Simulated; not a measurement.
Entries from a set of simulations; values are calculated unless marked as measured.

### Cd2H3Cl: relaxing a made-up structure

The structure is trigonal, space group P-3m1 (No. 164). The conventional cell has a = 3.469 Å, b = 3.469 Å, c = 7.936 Å, α = 90.00°, β = 90.00°, γ = 120.00°. Cd has 6 H at 2.00 to 2.65 Å and 3 Cl at 3.00 Å nearest. Nearest to Cl lie 6 Cd at 3.00 Å and 6 H at 3.01 Å. H has 3 Cd at 2.00 Å nearest. Nearest to H lie 6 H at 2.64 Å and 6 Cd at 2.65 Å. Farther neighbours and most contacts between anions are not listed.

```yaml
method: DFT, PBE, plane-wave PAW, files of the set soft_1, scalar-relativistic, no spin, cell and ions relaxed at zero pressure; PAW set soft_1 (and 1 further level or step)
program: unnamed code
settings_of_one_run: cutoff 420 eV, 9×9×5 k-mesh, Fermi-Dirac occupations, smearing width 0.05 eV, PAW set soft 1
cost: 2 runs, 22 s in all on 4 threads of Arm Neoverse V1, shared host (the runs of this entry)
notes: Bands cross the Fermi level, so it is a metal or semimetal at this level. Semilocal functionals can close a small real gap, so this isn’t settled for compounds with anions.
space_group_relaxed: P-3m1
conventional_cell: a = 3.469, b = 3.469, c = 7.936 Å; α = 90.0°, β = 90.0°, γ = 120.0°
volume_per_atom: 13.78 Å³ (guess 9.70)
```

Cd2H3Cl relaxes to P-3m1 with a = 3.469, b = 3.469 and c = 7.936 Å. The guessed volume was 30 % too small.

[Logs are printed without paths, hosts, clocks, repeated set-up lines and the standing remarks that a program may print on its own settings, such as how far it seeks lower states.]

[Hosts, paths, dates, database ids (printed as entryN), source tags and the programs' standing remarks are cut or masked in the printed files.]
